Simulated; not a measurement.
In doubt: masses and optical values from hybrid runs of this build are listed as unsure (in some of the runs), which bears on the screening that GW takes from such a start.

Consider WSe2 (2H monolayer).

The cell holds 3 atoms: 1 W and 2 Se. Its edges and angles: a = 3.285 Å, b = 3.285 Å, c = 29.900 Å, α = 90.0°, β = 90.0°, γ = 120.0°. Vacuum lies along c.

```xyz
3
Lattice="3.2850 0.0000 0.0000 -1.6425 2.8449 0.0000 0.0000 0.0000 29.9000" Properties=species:S:1:pos:R:3
W     0.0000    1.8966   14.9500
Se    1.6425    0.9483   16.6348
Se    1.6425    0.9483   13.2652
```

The structure was relaxed with PBE-D3(BJ). The runs that relaxed it are not among those shown. Spin-orbit coupling is left out unless a run names it. PAW set soft_1, made with PBE.

Gaps computed with an electronic-structure code without a self-energy: HSE06 2.15 eV.

Estimate the G0W0@HSE06 gap with 9×9×1 mesh, 251 empty bands, screening to 54 eV, default PAW files.

About 2.65 eV: on its mesh the run moves the gap from 2.15 eV by +0.51 eV. Bands and cutoff are finite, so the gap is not at the basis limit. The miss can reach some tenths of an eV and take either sign; the mesh is an error of its own. The mesh in the plane is coarse for a sheet; gap and any exciton binding can still move on denser ones. The many-body steps are scalar-relativistic: spin-orbit coupling is not in them.

Wall times of the underlying runs (HSE06, WSe2, 3 atoms, cutoff 420 eV), all on 1 × NVIDIA H100 80GB HBM3 (shared by up to 6 runs) with 3 threads of AMD EPYC 7R13 (Zen 3), shared host:

| run | k-mesh | empty bands | screening cutoff | frequencies | wall time |
| --- | --- | --- | --- | --- | --- |
| SCF and bands | 6×6×1 | – | – | – | 28 s |
| G0W0 | 9×9×1 | 251 | 54 eV | contour deformation | 2 min |

[Paths, hosts, dates, memory and timing lines, banners, echoed tables and standing remarks are left out of the program output.]

[Logs are printed without paths, hosts, clocks, repeated set-up lines and the standing remarks that a program may print on its own settings, such as how far it seeks lower states.]

[Runs of the session that timed out or met a known fault of the program may be left out.]

[Cells called generated may have been cut or substituted from an entry of the Crystallography Open Database or the Materials Project.]

[Hosts, paths, dates, database ids (printed as entryN), source tags and the programs' standing remarks are cut or masked in the printed files.]
